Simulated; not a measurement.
## One crystal, many levels of theory: GaP (zincblende (110) film, 5 layers)

Aim: the gap of GaP (zincblende (110) film, 5 layers) at several levels of theory on one structure, with the time that each takes.

Main program and level: unnamed code; density functionals, hybrids and G0W0, plane waves, PAW.

## (1) Set-up

The cell holds 10 atoms: 5 Ga and 5 P. Its edges and angles: a = 3.854 Å, b = 5.450 Å, c = 39.100 Å, α = 90.0°, β = 90.0°, γ = 90.0°. It derives from GaP. Vacuum lies along c.

The structure was relaxed with LDA (ions only). The runs that relaxed it are not among those shown. The default PAW set here is soft_2. Its files were made with PBE. The Coulomb interaction is cut off across the vacuum.

## (2) LDA on the 6×4×1 mesh

Levels along a band path and on the mesh show where this functional puts the band edges.

This step: DFT, LDA, plane waves, PAW.

Input file input.yaml:

```yaml
crystal:
  lattice:
    - [3.8540855109, 0.0, 0.0]
    - [0.0, 5.4505, 0.0]
    - [0.0, 0.0, 39.1]
  atoms:
    - { symbol: Ga, position: [0.0, 0.0531789809, 0.414009429] }
    - { symbol: P, position: [0.5, 0.2578852108, 0.3983916418] }
    - { symbol: Ga, position: [0.5, 0.478742144, 0.4500694113] }
    - { symbol: P, position: [0.0, 0.7262558096, 0.4515372254] }
    - { symbol: Ga, position: [0.0, -0.0166443254, 0.5] }
    - { symbol: P, position: [0.5, 0.2345200346, 0.5] }
    - { symbol: Ga, position: [0.5, 0.478742144, 0.5499305887] }
    - { symbol: P, position: [0.0, 0.7262558096, 0.5484627746] }
    - { symbol: Ga, position: [0.0, 0.0531789809, 0.585990571] }
    - { symbol: P, position: [0.5, 0.2578852108, 0.6016083582] }
  periodic: [true, true, false]
kpoints:
  mp_grid: { grid: [6, 4, 1] }
  band_path:
    path: [[0, 0, 0], [0.5, 0, 0], [0.5, 0.5, 0], [0, 0.5, 0], [0, 0, 0]]
    npoints: 6
hamiltonian:
  xc: lda
scf:
  occupations: { method: fermi_dirac, width: 0.02 }
  n_extra_bands: 7
output:
  eigenvalues: true
  write_density: true
  write_potential: true
  elf: true
  volumetric_format: npy
```

Command:

```
$ dft run input.yaml --threads 3 --pin off --max-ram 64512MiB --backend cuda --events-out ev --progress --plain --runs-dir out --devices 1 --max-vram 24GiB  # rebuilt from the run's record
```

Numbers of over 12 decimals in the logs are rounded to 6 here.

The program printed:

```text
scf.n_extra_bands = 7 over 45 filled bands (N_el = 90.0): the run solves 52 bands
GPUs: using 1 of 1 available (devices: 1).
Engine: dft, x86_64-unknown-linux-gnu
Pseudopotentials: kind: paw
Pseudopotential: Ga, paw, valence charge 13, recommended cutoff 420 eV (normal), Ga.paw
Pseudopotential: P, paw, valence charge 5, recommended cutoff 420 eV (normal), P.paw
Functional definition: SPW92
  exchange = slater_x
  correlation = pw_c
device memory: the entry about to start is reckoned to put 6.7 GiB on a device that reports 56.7 GiB free (of which the cap on the GPU budget leaves the run 24.0 GiB)
GPU FFT provider: cuFFT
GPU libraries: cuBLAS 13.8.2, cuFFT 12.4.0, cuSOLVER 12.3.4
Crystal: 10 atoms, lattice volume = 821.362 Å³
Basis set: ecut = 420 eV, 16081 PW (Γ)
Bands: 52, of which v1, the nominal top of the filled ones, is band 45 counted from 1 (44 counted from 0)
Symmetry: 4 space group operations
Space group: Pmm2 (ITA 25), of the structure as read, at distance tolerance 9.4e-5 Å
k-points: 12 of 24 (time reversal used)
Non-local potential: Ga, projectors of the file, l = 0: 2, l = 1: 2, l = 2: 3, l = 3: 1
Non-local potential: P, projectors of the file, l = 0: 2, l = 1: 2, l = 2: 2
PAW form: soft (Blöchl's): semilocal exchange-correlation on the pseudo side does not see the compensation charge
PAW frozen core: Ga, regenerated for the run's functional, and the local potential with it (the file was generated under x = pbe(κ = 0.804, μ = 0.219515), c = pbe(β = 0.066725))
PAW frozen core: P, regenerated for the run's functional, and the local potential with it (the file was generated under x = pbe(κ = 0.804, μ = 0.219515), c = pbe(β = 0.066725))
PAW one-centre angular grid: Ga, 590 points (default); XC on 64 Gauss nodes
PAW one-centre angular grid: P, 110 points (default); XC on 64 Gauss nodes
Initial density: superposition of atomic densities (neutral atoms: chi_scale 0, normalization atom), corrected by the library's trained network
Initial wavefunctions: pseudopotential atomic-orbital guess
GPU buffer pool allocated for 291600 grid points (all kernels)
GPU transforms: local potential and band sums: pruned to the plane-wave sphere, on 25×40×270
Functional: x = slater, c = lda
SCF iter   1: F=—  HF=-22166.198017 eV  |F-HF|=—  |Δ(HF+E_count)|=         —  Δρ=3.13e-3  dr2=8.12e-2  ethr=1.77e-3  ⟨swp⟩=13.2  Hψ=3724  notcnv=0  defer=1
preconditioner: auto → Resta (q_TF=auto, 1.887 Å⁻¹)  ε∞=1.9  [insulator: Δε(μ)=0.810 eV  Ē_g=13.114 eV  σ=0.020 eV  W_gap=1.00  n_scr=82 (ndim 8)  ℏωp=12.3 eV  f_vac=0.718  D(μ)=0.00/eV (n_scr^D=0)  ε∞_Penn≈1.9  vacuum switching on, ρ_ref=1.2e-2 e/Å³]
SCF iter   2: F=—  HF=-22166.176932 eV  |F-HF|=—  |Δ(HF+E_count)|=   2.11e-2  Δρ=1.44e-3  dr2=2.32e-2  ethr=9.03e-5  ⟨swp⟩=4.2  Hψ=1336  notcnv=0  defer=21
SCF iter   3: F=—  HF=-22166.176088 eV  |F-HF|=—  |Δ(HF+E_count)|=   8.44e-4  Δρ=7.06e-4  dr2=1.69e-2  ethr=2.58e-5  ⟨swp⟩=4.2  Hψ=1254  notcnv=0  defer=21
SCF iter   4: F=—  HF=-22166.173846 eV  |F-HF|=—  |Δ(HF+E_count)|=   2.24e-3  Δρ=2.54e-4  dr2=3.64e-4  ethr=1.88e-5  ⟨swp⟩=3.2  Hψ=858  notcnv=0  defer=21
SCF iter   5: F=—  HF=-22166.173710 eV  |F-HF|=—  |Δ(HF+E_count)|=   1.36e-4  Δρ=5.32e-5  dr2=2.34e-5  ethr=4.04e-7  ⟨swp⟩=3.6  Hψ=1608  notcnv=0  defer=21
SCF iter   6: F=—  HF=-22166.173918 eV  |F-HF|=—  |Δ(HF+E_count)|=   2.07e-4  Δρ=1.85e-5  dr2=3.15e-6  ethr=2.60e-8  ⟨swp⟩=2.7  Hψ=1382  notcnv=0  defer=21
SCF iter   7: F=—  HF=-22166.173918 eV  |F-HF|=—  |Δ(HF+E_count)|=   5.17e-8  Δρ=4.63e-6  dr2=3.40e-7  ethr=3.50e-9  ⟨swp⟩=2.7  Hψ=1430  notcnv=0  defer=21
SCF iter   8: F=-22166.173918 eV  HF=-22166.173918 eV  |F-HF|=1.38e-10  |Δ(HF+E_count)|=  5.09e-11  Δρ=1.68e-6  dr2=2.74e-8  ethr=1.11e-10  ⟨swp⟩=13.3  Hψ=2254  notcnv=0
SCF 1 converged in 8 iterations: F = -22166.173918 eV  dr2 = 2.74e-8
[...]
device memory: the entry about to start is reckoned to put 8.2 GiB on a device that reports 56.5 GiB free (of which the cap on the GPU budget leaves the run 23.9 GiB)
NSCF: frozen V_eff on 25 k-points, pencils in batches of 32, up to order 232
WARN: The output density's exchange-correlation potential varies sharply where the density is thin. Do not read a vacuum level from v_tot or v_xc, or from such a field of the output density. On a cell that repeats whose density bears no net charge and no dipole along the vacuum's axis use v_es (v_loc + v_h of the components); under efield.dipole_correction with no amplitude use v_es + v_field, which holds any externa [...]
SCF converged after 8 iterations
Free energy (F): -22166.173918 eV
Harris-Foulkes:  -22166.173918 eV  (|F-HF|=1.38e-10)
Internal energy: -22166.173918 eV  (E = F + TS)
E sigma→0 (E₀):  -22166.173918 eV
Fermi energy:    -5.117028 eV
--- Per-component energies (eV) ---
  E_band       = -1423.627238
  E_kinetic    = 929.888729
  E_local      = -248005.023384  (includes V_loc(G=0)·N_el)
  E_nonlocal   = 2308.512245
  E_hartree    = 123022.077539
  E_xc         = -648.205355
  E_vxc        = -594.974669  (∫ρ·V_xc dr)
  E_paw        = -12261.738358  (= ΣΔE_a)
  E_vpaw       = -2106.212965  (= ΣTr[D̂ρ^β])
  E_aug_tail   = -0.000581  (compensation charges beyond the density's cutoff)
  E_ewald      = 112479.086090
  E_core_change = 9.229157  (= ΣΔE_core)
  E_smearing   = -0.000000  (= −TS)
  E_closure    = -0.000000  (closes the sum)
  Σ components = -22166.173918   (vs F -22166.173918, Δ=0.00e0)
--- Band table (eV; the first three rows and the last of 12) ---
[... rows of the band table ...]
```

The job ended after 5.8 s (1 × NVIDIA H100 80GB HBM3 (shared by 3 runs) with 3 threads of AMD EPYC 7R13 (Zen 3), shared host; peak memory 1.3 GiB).

In the SCF lines HF is the Harris–Foulkes energy and dr2 the Hartree energy of the density residual, in eV; the loop may stop once dr2 is under the threshold and the program's other checks hold. Hψ counts applications of the Hamiltonian.

Numbers from this step:

| Item | Value |
| --- | --- |
| filled bands | 45 |
| gap | 0.8838 eV |
| valence top at | Γ |
| conduction bottom at | X |
| least direct gap | 1.487 eV |
| cell height | 39.1 Å |
| thickness between outer atoms | 7.946 Å |
| ionisation potential (top face) | 5.559 eV |
| electron affinity (top face) | 4.675 eV |

Over mesh and path the gap is 0.884 eV, from k = Γ to k = (0.500, 0.000, 0.000). The least direct gap found is 1.487 eV, at k = (0.500, 0.000, 0.000). The program's warnings for this run: xc potential rough in thin density.

## (3) LDA+SOC on the 6×4×1 mesh

This run has two-component orbitals with spin-orbit coupling.

This step: DFT, LDA with spin-orbit coupling, plane waves, PAW.

Changes to input.yaml since step 2:

```diff
@@ -20,4 +20,4 @@
   band_path:
-    path: [[0, 0, 0], [0.5, 0, 0], [0.5, 0.5, 0], [0, 0.5, 0], [0, 0, 0]]
-    npoints: 6
+    path: [[0.0, 0.0, 0.0], [0.5, 0.0, 0.0], [0.5, 0.5, 0.0], [0.0, 0.5, 0.0]]
+    npoints: 1
 hamiltonian:
@@ -26,8 +26,7 @@
   occupations: { method: fermi_dirac, width: 0.02 }
-  n_extra_bands: 7
+  n_extra_bands: 14
+magnetization:
+  noncollinear: true
+  spin_orbit: true
 output:
   eigenvalues: true
-  write_density: true
-  write_potential: true
-  elf: true
-  volumetric_format: npy
```

The program printed:

```text
[...]
GPUs: using 1 of 1 available (devices: 1).
[...]
non-collinear run that drives no moment, with spin-orbit: no starting moment large enough to seed its density (crystal.atoms[].spin), no starting occupations that ask for one, no magnetisation constraint and no magnetic field, so the semilocal B_xc is pinned to zero
[...]
GPU FFT provider: cuFFT
GPU libraries: cuBLAS 13.8.2, cuFFT 12.4.0, cuSOLVER 12.3.4
Crystal: 10 atoms, lattice volume = 821.362 Å³
Basis set: ecut = 420 eV, 16081 PW (Γ)
Bands: 104, of which v1, the nominal top of the filled ones, is band 90 counted from 1 (89 counted from 0)
Symmetry: 4 space group operations + 4 with time reversal
[...]
k-points: 12 of 24 (time reversal used)
Projection manifold: j_resolved (fully-relativistic pseudo-atomic orbitals)
[...]
GPU buffer pool allocated for 291600 grid points (all kernels)
[...]
Magnetization: |M| = 0.0000 μB,  M = (+0.0000, +0.0000, +0.0000) μB
Absolute magnetization: 0.0000 μB (∫|m|)
  site 0: m = (+0.0000, +0.0000, +0.0000) μB, |m| = 0.0000 μB  (R = 0.95 Å)
  site 1: m = (+0.0000, +0.0000, +0.0000) μB, |m| = 0.0000 μB  (R = 0.95 Å)
  site 2: m = (+0.0000, +0.0000, +0.0000) μB, |m| = 0.0000 μB  (R = 0.97 Å)
  site 3: m = (+0.0000, +0.0000, +0.0000) μB, |m| = 0.0000 μB  (R = 0.95 Å)
  site 4: m = (+0.0000, +0.0000, +0.0000) μB, |m| = 0.0000 μB  (R = 0.97 Å)
  site 5: m = (+0.0000, +0.0000, +0.0000) μB, |m| = 0.0000 μB  (R = 0.97 Å)
  site 6: m = (+0.0000, +0.0000, +0.0000) μB, |m| = 0.0000 μB  (R = 0.97 Å)
  site 7: m = (+0.0000, +0.0000, +0.0000) μB, |m| = 0.0000 μB  (R = 0.95 Å)
  site 8: m = (+0.0000, +0.0000, +0.0000) μB, |m| = 0.0000 μB  (R = 0.95 Å)
  site 9: m = (+0.0000, +0.0000, +0.0000) μB, |m| = 0.0000 μB  (R = 0.95 Å)
Free energy (F): -22166.557819 eV
[...]
Internal energy: -22166.557819 eV  (E = F + TS)
E sigma→0 (E₀):  -22166.557819 eV
Fermi energy:    -5.116401 eV
[...]
--- Band table (eV; the first three rows and the last of 12) ---
[... rows of the band table ...]
[key lines of the parts left out:]
SCF converged after 10 iterations
```

Run time: 7.3 s. Hardware: 1 × NVIDIA H100 80GB HBM3 (shared by 3 runs) with 3 threads; peak memory 1.4 GiB.

This step gave:

- gap: 0.8820 eV
- valence top at: Γ
- conduction bottom at: X
- least direct gap: 1.487 eV
- cell height: 39.1 Å
- thickness between outer atoms: 7.946 Å
- ionisation potential (top face): 5.557 eV
- electron affinity (top face): 4.675 eV

Over mesh and listed points the gap is 0.882 eV, from k = Γ to k = (0.500, 0.000, 0.000). The least direct gap found is 1.487 eV, at k = (0.500, 0.000, 0.000). LDA+SOC against LDA: 0.882 − 0.884 = −0.002 eV, with the same mesh, set of files (read in its fully relativistic form for the spin-orbit run) and cutoff, and both edges at the same k points. The spin-orbit run sees mesh and listed points alone, so its gap is an upper bound: the coupling can move an edge off these points, the more so as this crystal has no centre of inversion, and the change over the zone, its sign included where it is small, is not known.

## (4) HSE06 on the 6×4×1 mesh

HSE06 mixes in a quarter of exact exchange at short range.

This step: DFT, HSE06, plane waves, PAW.

Changes to input.yaml since step 3:

```diff
@@ -23,10 +23,11 @@
 hamiltonian:
-  xc: lda
+  xc: hse06
 scf:
-  occupations: { method: fermi_dirac, width: 0.02 }
-  n_extra_bands: 14
-magnetization:
-  noncollinear: true
-  spin_orbit: true
+  occupations: { method: fixed }
+  n_extra_bands: 7
 output:
   eigenvalues: true
+  write_density: true
+  write_potential: true
+  elf: true
+  volumetric_format: npy
```

The program printed:

```text
[...]
GPUs: using 1 of 1 available (devices: 1).
[...]
davidson cushion auto → on  (no smearing: the cushion is to keep the highest requested band from converging to the state above it; pin scf.eigensolver.cushion to override)
[...]
GPU FFT provider: cuFFT
GPU libraries: cuBLAS 13.8.2, cuFFT 12.4.0, cuSOLVER 12.3.4
Crystal: 10 atoms, lattice volume = 821.362 Å³
Basis set: ecut = 420 eV, 16081 PW (Γ)
[...]
Free energy (F): -22700.738606 eV
Frozen-core exchange: fock
[...]
Internal energy: -22700.738606 eV  (E = F + TS)
E sigma→0 (E₀):  -22700.738606 eV
Fermi energy:    -5.871019 eV
[...]
--- Band table (eV; the first three rows and the last of 12) ---
[... rows of the band table ...]
  the weakly bound empty levels are not read free of the cell's end (exact_exchange)
```

Run time: 59 s. Hardware: 1 × NVIDIA H100 80GB HBM3 (shared by 3 runs) with 3 threads; peak memory 2.4 GiB.

This step gave:

```
gap                             : 1.611 eV
valence top at                  : Γ
conduction bottom at            : X
least direct gap                : 2.249 eV
ionisation potential (top face) : 5.871 eV
electron affinity (top face)    : 4.260 eV
exact-exchange fraction         : 0.25
```

Over mesh and listed points the gap is 1.611 eV, from k = Γ to k = (0.500, 0.000, 0.000). The least direct gap found is 2.249 eV, at k = (0.500, 0.000, 0.000). HSE06 against LDA: 1.611 − 0.884 = +0.727 eV, with the same mesh, files and cutoff, and both edges at the same k points. The program's warnings for this run: xc potential rough in thin density.

## (5) G0W0@LDA, 6×4×1 mesh, 866 empty bands, screening to 60 eV

G0W0 replaces the xc potential by a self-energy built once from the orbitals of the start. Levels are corrected in the window of bands that the input names, at points of the mesh.

This step: G0W0 on LDA, plane waves, PAW.

Changes to input.yaml since step 4:

```diff
@@ -19,15 +19,12 @@
   mp_grid: { grid: [6, 4, 1] }
-  band_path:
-    path: [[0.0, 0.0, 0.0], [0.5, 0.0, 0.0], [0.5, 0.5, 0.0], [0.0, 0.5, 0.0]]
-    npoints: 1
 hamiltonian:
-  xc: hse06
+  xc: lda
 scf:
   occupations: { method: fixed }
-  n_extra_bands: 7
-output:
-  eigenvalues: true
-  write_density: true
-  write_potential: true
-  elf: true
-  volumetric_format: npy
+  convergence: { dr2_threshold: 1.0e-10 }
+gw:
+  n_empty_bands: 866
+  ecut_chi: 60.0
+  qp_bands: [v2, c2]
+  qp_kpoints: band_edges
+  screening: { model: contour_deformation }
```

The program printed:

```text
GPUs: using 1 of 1 available (devices: 1).
[...]
GPU FFT provider: cuFFT
GPU libraries: cuBLAS 13.8.2, cuFFT 12.4.0, cuSOLVER 12.3.4
Crystal: 10 atoms, lattice volume = 821.362 Å³
Basis set: ecut = 420 eV, 16081 PW (Γ)
Bands: 55, of which v1, the nominal top of the filled ones, is band 45 counted from 1 (44 counted from 0)
[... 1 set-up line as in the run before ...]
[...]
k-points: 12 of 24 (time reversal used)
[...]
1    47     -3.5116    -8.9634    -3.5711   -13.3225  0.7525    -2.7068    -2.7237  root
[...]
11    44     -6.2612   -15.7924     1.5996   -13.8736  0.7272    -6.5831    -6.5804  root
    11    45     -6.0083   -15.5142     1.6652   -13.5119  0.7182    -6.3485    -6.3453  root
    11    46     -4.2182    -7.9036    -3.4308   -12.0365  0.7568    -3.5036    -3.5162  root
    11    47     -3.0824    -7.5360    -3.7504   -11.9248  0.7321    -2.4279    -2.4440  root
[key lines of the parts left out:]
SCF converged after 11 iterations
Free energy (F): -22166.173918 eV
Fermi energy:    -5.558998 eV
```

It took 67 s on 1 × NVIDIA H100 80GB HBM3 (shared by 3 runs) with 3 threads; peak memory 6.1 GiB; 2 min of CPU time.

This step gave:

- bands summed: 911
- plane waves in the screening matrix: 887
- G0W0 gap over the corrected points: 1.653 eV
- k of the valence top: 0, 0, 0
- k of the conduction bottom: -0.5, 0, 0
- starting gap on the mesh: 0.8838 eV
- Z at the valence top: 0.7471
- Z at the conduction bottom: 0.7611
- least direct G0W0 gap over the corrected points: 2.367 eV

Over 9 of 12 irreducible mesh points the G0W0 gap is 1.653 eV, from k = Γ to k = (-0.500, 0.000, 0.000). The LDA gap of this run on the mesh is 0.884 eV. The two states that bound the G0W0 gap lie that far apart at the start, so the correction of the gap is 1.653 − 0.884 = +0.769 eV.

## (6) The ladder

Each gap is the least one over the points named; times are wall times on shared hosts, not benchmarks. A G0W0 time includes the run's own self-consistent start. Runs with listed points see these and the mesh alone, so an edge that moves elsewhere is missed. Symmetry makes (0.500, 0.000, 0.000) and (-0.500, 0.000, 0.000) one point.

| level | mesh | files, cutoff | bands summed, screening | points | gap (eV) | valence top | conduction bottom | least direct gap (eV) | time |
| --- | --- | --- | --- | --- | --- | --- | --- | --- | --- |
| LDA | 6×4×1 | soft_2 PAW, 420 eV | - | mesh and path | 0.884 | Γ | (0.500, 0.000, 0.000) | 1.487 | 5.8 s |
| LDA+SOC | 6×4×1 | soft_2 PAW, 420 eV | - | mesh and listed points | 0.882 | Γ | (0.500, 0.000, 0.000) | 1.487 | 7.3 s |
| HSE06 | 6×4×1 | soft_2 PAW, 420 eV | - | mesh and listed points | 1.611 | Γ | (0.500, 0.000, 0.000) | 2.249 | 59 s |
| G0W0@LDA | 6×4×1 | soft_2 PAW, 420 eV | 911, 60 eV | 9 of 12 irreducible mesh points | 1.653 | Γ | (-0.500, 0.000, 0.000) | 2.367 | 67 s |

## (7) What came out

```
LDA, over mesh and path                        : 0.884 eV
LDA+SOC, over mesh and listed points           : 0.882 eV
HSE06, over mesh and listed points             : 1.611 eV
G0W0@LDA, over 9 of 12 irreducible mesh points : 1.653 eV
known limits                                   : finite bands, screening cutoff and k mesh; no spin-orbit coupling in G0W0; d shells not analysed
```

In words: The rows run from 0.882 eV (LDA+SOC) to 1.653 eV (G0W0@LDA). They differ in the points over which the gap was sought as well as in level, so only pairs that share these are like for like. LDA+SOC against LDA: 0.882 − 0.884 = −0.002 eV, with the same mesh, set of files (read in its fully relativistic form for the spin-orbit run) and cutoff, and both edges at the same k points. The spin-orbit run sees mesh and listed points alone, so its gap is an upper bound: the coupling can move an edge off these points, the more so as this crystal has no centre of inversion, and the change over the zone, its sign included where it is small, is not known. HSE06 against LDA: 1.611 − 0.884 = +0.727 eV, with the same mesh, files and cutoff, and both edges at the same k points. G0W0@LDA moves the gap of its own start on the mesh by 1.653 − 0.884 = +0.769 eV, between the same two levels. Both edges that LDA shows over mesh and path lie at k points where levels were corrected. Levels at other points were not corrected, so a lower G0W0 gap elsewhere in the zone is not ruled out. What spin-orbit coupling does to the G0W0 levels was not computed, so no sum with the G0W0 gap is formed. For G0W0@LDA: no second run with other bands and screening cutoff is shown, so the distance to the basis limit is not known. The G0W0 runs are scalar-relativistic. One-shot GW is known to converge slowly in bands for compounds with shallow d shells. The cell holds Ga; the filling of the d shell and its place against the gap were not analysed here. No pair of G0W0 runs that differ in the mesh alone is shown (6×4×1 is a supercell whose nearest images lie 22 Å apart), so the error from the mesh is not known here. G0W0 is shown with one set of atomic data (soft_2 PAW), so the error from the files is not known here.

[Paths, hosts, dates, memory and timing lines, banners, echoed tables and standing remarks are left out of the program output.]

[Logs are printed without paths, hosts, clocks, repeated set-up lines and the standing remarks that a program may print on its own settings, such as how far it seeks lower states.]

[Runs of the session that timed out or met a known fault of the program may be left out.]

[Cells called generated may have been cut or substituted from an entry of the Crystallography Open Database or the Materials Project.]

[Hosts, paths, dates, database ids (printed as entryN), source tags and the programs' standing remarks are cut or masked in the printed files.]
